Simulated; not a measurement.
# Eu (Im-3m): electron–phonon coupling and resistivity, part 4 of 6

Aim: how strongly do electrons couple to phonons in Eu (Im-3m), and what resistivity does that give?

DFT PBE, scalar-relativistic, plane waves, PAW.

So far, resistivity at 300 K (μΩ cm): step 5 (electron–phonon run: q 2×2×2, k 6×6×6, scattering 8×8×8) 50.1; step 6 (k-mesh 8×8×8, scattering mesh 12×12×12) 39.4. Also log mean phonon energy ħω_log, spin up (meV): step 5 3.52; step 6 4.53. The relaxed cell has a = 4.383 Å (conventional setting).

## 7. Coupling and resistivity: q 3×3×3, k 9×9×9, scattering 16×16×16

The next rung changes the q mesh, which sets the reach of the force constants and couplings; the k mesh of the density and its response; the scattering mesh, which samples the Fermi surface.

Input file input.yaml:

```yaml
crystal:
  lattice:
    - [-2.1916865074, 2.1916865074, 2.1916865074]
    - [2.1916865074, -2.1916865074, 2.1916865074]
    - [2.1916865074, 2.1916865074, -2.1916865074]
  atoms:
    - { symbol: Eu, position: [0.0, 0.0, 0.0], spin: 7.74 }
kpoints:
  mp_grid: { grid: [9, 9, 9] }
hamiltonian:
  xc: pbe
scf:
  occupations: { method: gaussian, width: 0.15 }
output:
  eigenvalues: true
  populations: true
magnetization:
  spin_polarized: true
phonons:
  method: dfpt
  qmesh: [3, 3, 3]
  temperatures: { t_max: 1000, t_step: 50 }
  qpath:
    path:
      - [[0.0, 0.0, 0.0], [0.5, -0.5, 0.5], [0.0, 0.0, 0.5], [0.0, 0.0, 0.0], [0.25, 0.25, 0.25], [0.5, -0.5, 0.5]]
      - [[0.25, 0.25, 0.25], [0.0, 0.0, 0.5]]
    npoints: 10
  electrical_resistivity:
    mesh: [16, 16, 16]
    temperatures: [20.0, 50.0, 80.0, 100.0, 150.0, 200.0, 273.0, 300.0, 400.0, 500.0, 600.0, 800.0]
```

Started as:

```console
dft run input.yaml --threads 4 --pin off --max-ram 10240MiB --backend cpu --events-out ev --progress --plain --runs-dir out
```

Numbers of over 12 decimals in the logs are rounded to 6 here.

What it wrote:

```text
[...]
Crystal: 1 atoms, lattice volume = 42.111 Å³
Basis set: ecut = 420 eV, 791 PW (Γ), exchange–correlation on 54×54×54 points (8 copies of the dense FFT grid, shifted against one another)
Bands: 17, of which v1, the nominal top of the filled ones, is band 9 counted from 1 (8 counted from 0)
Symmetry: 48 space group operations
[...]
k-points: 35 of 729
[...]
Starting moments: Σ|m| = 7.74 μB on 1 of 1 site
[...]
SCF 1 converged in 11 iterations: F = -8766.477391 eV  dr2 = 4.78e-8
[...]
SCF iter   7: F=-8766.477391 eV  HF=-8766.477391 eV  |F-HF|=5.46e-12  |Δ(HF+E_count)|=  1.82e-12  Δρ=1.48e-7 (↑1.48e-7 ↓1.11e-8)  dr2=8.23e-12  dr2_m=2.19e-12  M=7.254 μB ∫|m|=7.254 μB  ethr=1.00e-12  ⟨swp⟩=4.8  Hψ=4690  notcnv=0
SCF 2 converged in 7 iterations: F = -8766.477391 eV  dr2 = 8.23e-12
[...]
SCF iter   7: F=-8766.477391 eV  HF=-8766.477391 eV  |F-HF|=7.28e-12  |Δ(HF+E_count)|=  1.82e-12  Δρ=1.50e-7 (↑1.50e-7 ↓1.11e-8)  dr2=8.42e-12  dr2_m=2.23e-12  M=7.254 μB ∫|m|=7.254 μB  ethr=1.00e-12  ⟨swp⟩=1.3  Hψ=2745  notcnv=0
SCF 3 converged in 7 iterations: F = -8766.477391 eV  dr2 = 8.42e-12
[...]
SCF converged after 7 iterations
Magnetization: 7.2541 μB (12.1270 up, 4.8730 down)
Absolute magnetization: 7.2541 μB (∫|ρ↑−ρ↓|, with the PAW one-centre terms)
[...]
Per-site moments (μB) at R_I (Å): [(7.009066, 1.565896)]
Free energy (F): -8766.477391 eV
[...]
Internal energy: -8766.462328 eV  (E = F + TS)
E sigma→0 (E₀):  -8766.469860 eV
Entropy (-TS):   -0.015063 eV (-15.063 meV/atom)
Fermi energy:    9.121950 eV
[...]
--- Band table (eV; the first three rows and the last of 70) ---
  k-point 0 ↑: bands = [... 5 lower, 8.5749, 8.5749, 8.5749, 8.7327, 8.7327, 8.7327, 8.7733, 10.9717, ... 4 higher]
  k-point 1 ↑: bands = [... 5 lower, 8.5725, 8.5789, 8.5843, 8.7175, 8.7211, 8.7260, 8.7540, 10.7748, ... 4 higher]
  k-point 2 ↑: bands = [... 5 lower, 8.5696, 8.5843, 8.6138, 8.6728, 8.6854, 8.7166, 8.7469, 10.3337, ... 4 higher]
  k-point 34 ↓: bands = [... 5 lower, 8.8783, 12.9011, 12.9011, 12.9025, 13.1344, 13.5061, 13.5061, 13.5164, ... 4 higher]
[...]
ASR residual: 1.133e-4 → 0.000e0 eV/Å²; symmetrization residual: 4.547e-12 eV/Å²
  ASR residual per site (eV/Å²): 1.13e-4
  Γ frequencies (cm⁻¹): 0.00 0.00 0.00
--- Phonons (arbitrary-q DFPT): 4 irreducible q on the 3×3×3 mesh ---
[...]
q = [0.0000, 0.3333, 0.3333] (star 8, 1 solved perturbation on 405 of 729 k-point pairs; hermiticity 5.11e-13, symmetrization 8.58e-13): 40.08 72.92 72.92
[...]
interpolated dispersion: 62 rows × 3 modes
[...]
--- Electrical resistivity: potentials and phonons of a 3×3×3 supercell ---
[...]
at the Fermi level of each mesh (of a tensor a third of its trace):
[...]
16×16×16     up              0.4574              1.4372    0.2250    0.2453           3.177
       16×16×16   down              0.7741              2.6935    0.9228    0.5682           1.715
          8×8×8     up              0.5114              1.5336    0.3190    0.3374           2.886
          8×8×8   down              0.6615              2.6104    0.8582    0.5392           1.600
          4×4×4     up              0.8422              1.8656    0.7691    0.9548           2.786
          4×4×4   down              4.6602              3.6904    5.3837    5.7902           4.246
  resistivity on the deck's mesh, µΩ·cm:
[...]
20.00      1.0515e0              no      1.0515e0      1.0515e0      1.0515e0        2.1502e0          1.1467e0
     50.00      5.7013e0              no      5.7013e0      5.7013e0      5.7013e0        8.4691e0          5.6235e0
     80.00      1.0160e1              no      1.0160e1      1.0160e1      1.0160e1        1.4542e1          9.9387e0
    100.00      1.3009e1              no      1.3009e1      1.3009e1      1.3009e1        1.8506e1          1.2707e1
    150.00      1.9927e1              no      1.9927e1      1.9927e1      1.9927e1        2.8381e1          1.9448e1
    200.00      2.6668e1              no      2.6668e1      2.6669e1      2.6669e1        3.8505e1          2.6031e1
    273.00      3.6278e1              no      3.6278e1      3.6278e1      3.6278e1        5.4063e1          3.5428e1
    300.00      3.9761e1              no      3.9761e1      3.9761e1      3.9761e1        6.0021e1          3.8838e1
    400.00      5.2301e1              no      5.2301e1      5.2301e1      5.2301e1        8.2493e1          5.1125e1
    500.00      6.4182e1              no      6.4182e1      6.4182e1      6.4182e1        1.0482e2          6.2785e1
    600.00      7.5463e1              no      7.5463e1      7.5463e1      7.5463e1        1.2660e2          7.3854e1
    800.00      9.7006e1              no      9.7006e1      9.7006e1      9.7006e1        1.6889e2          9.5007e1
[...]
vibrations of 27 cells: unjudged by the run; compare a larger repeat
[...]
--- Löwdin populations: 1 site ---
  site symbol       q [e]    m [muB]
     0     Eu     16.9770     7.2452
  spilling = 0.001350 (of n_electrons = 17.000000)
```

Run time: 4 min. Hardware: 4 threads of Arm Neoverse V2, shared host; peak memory 6.7 GiB.

This step gave:

```
magnetization                                     : 7.254 μB
absolute magnetization                            : 7.254 μB
site moments                                      : 7.009 μB
zero point energy                                 : 0.01040 eV/cell
highest frequency, solved or plainly interpolated : 83.1 cm⁻¹
Debye temperature (second moment)                 : 110 K
resistivity at 300 K                              : 39.76 μΩ cm
resistivity times mean free path                  : 20.33, 20.33, 20.33 × 10⁻¹⁶ Ω m² (xx, yy, zz)
coupling λ by branch                              : 0.582, 0.046, 0.0359 (branches by rank of frequency)
coupling constant λ, spin up                      : 0.225
coupling constant λ, spin down                    : 0.9228
log mean phonon energy ħω_log, spin up            : 3.177 meV
log mean phonon energy ħω_log, spin down          : 1.715 meV
density of states at the Fermi level, spin up     : 0.4574 states/eV a spin and cell
density of states at the Fermi level, spin down   : 0.7741 states/eV a spin and cell
transport coupling constant λ_tr, spin up         : 0.2453, 0.2453, 0.2453 (xx, yy, zz)
```

One curve a spin channel. Eliashberg function α²F against phonon energy:

```csv
phonon energy (meV),α²F up,α²F tr up,α²F down,α²F tr down
0.5,0.00667,8.4e-4,0.0512,0.0101
1.0,0.00953,0.00189,0.0843,0.0297
1.5,0.0111,0.00376,0.0816,0.0462
2.0,0.0170,0.00763,0.128,0.0797
2.5,0.0249,0.0147,0.241,0.131
3.0,0.0467,0.0387,0.299,0.159
3.5,0.0565,0.0564,0.316,0.174
4.0,0.0679,0.0780,0.312,0.192
4.5,0.0877,0.115,0.289,0.234
5.0,0.123,0.182,0.237,0.263
5.5,0.0738,0.115,0.121,0.133
6.0,0.058,0.0944,0.0804,0.0923
6.5,0.0521,0.0874,0.0673,0.0825
7.0,0.0479,0.0794,0.0731,0.0952
7.5,0.0508,0.0785,0.122,0.171
8.0,0.0436,0.0623,0.0758,0.0996
8.5,0.0394,0.0496,0.0508,0.0656
9.0,0.0479,0.0578,0.0498,0.0675
9.5,0.109,0.155,0.0792,0.124
10.0,0.0899,0.136,0.0386,0.0654
```

By its own test the run is not converged in the mesh. λ = 0.664 and 39.8 μΩ cm at 300 K, against 0.463 and 39.4 in the run with q 2×2×2, k 8×8×8, scattering 12×12×12 (+43.3 % and +0.8 %). By the run's own test λ of one spin channel moves by 42 % between its two finest scattering meshes.

(Continued in part 5 of 6.)

[Logs are printed without paths, hosts, clocks, repeated set-up lines and the standing remarks that a program may print on its own settings, such as how far it seeks lower states.]

[Hosts, paths, dates, database ids (printed as entryN), source tags and the programs' standing remarks are cut or masked in the printed files.]
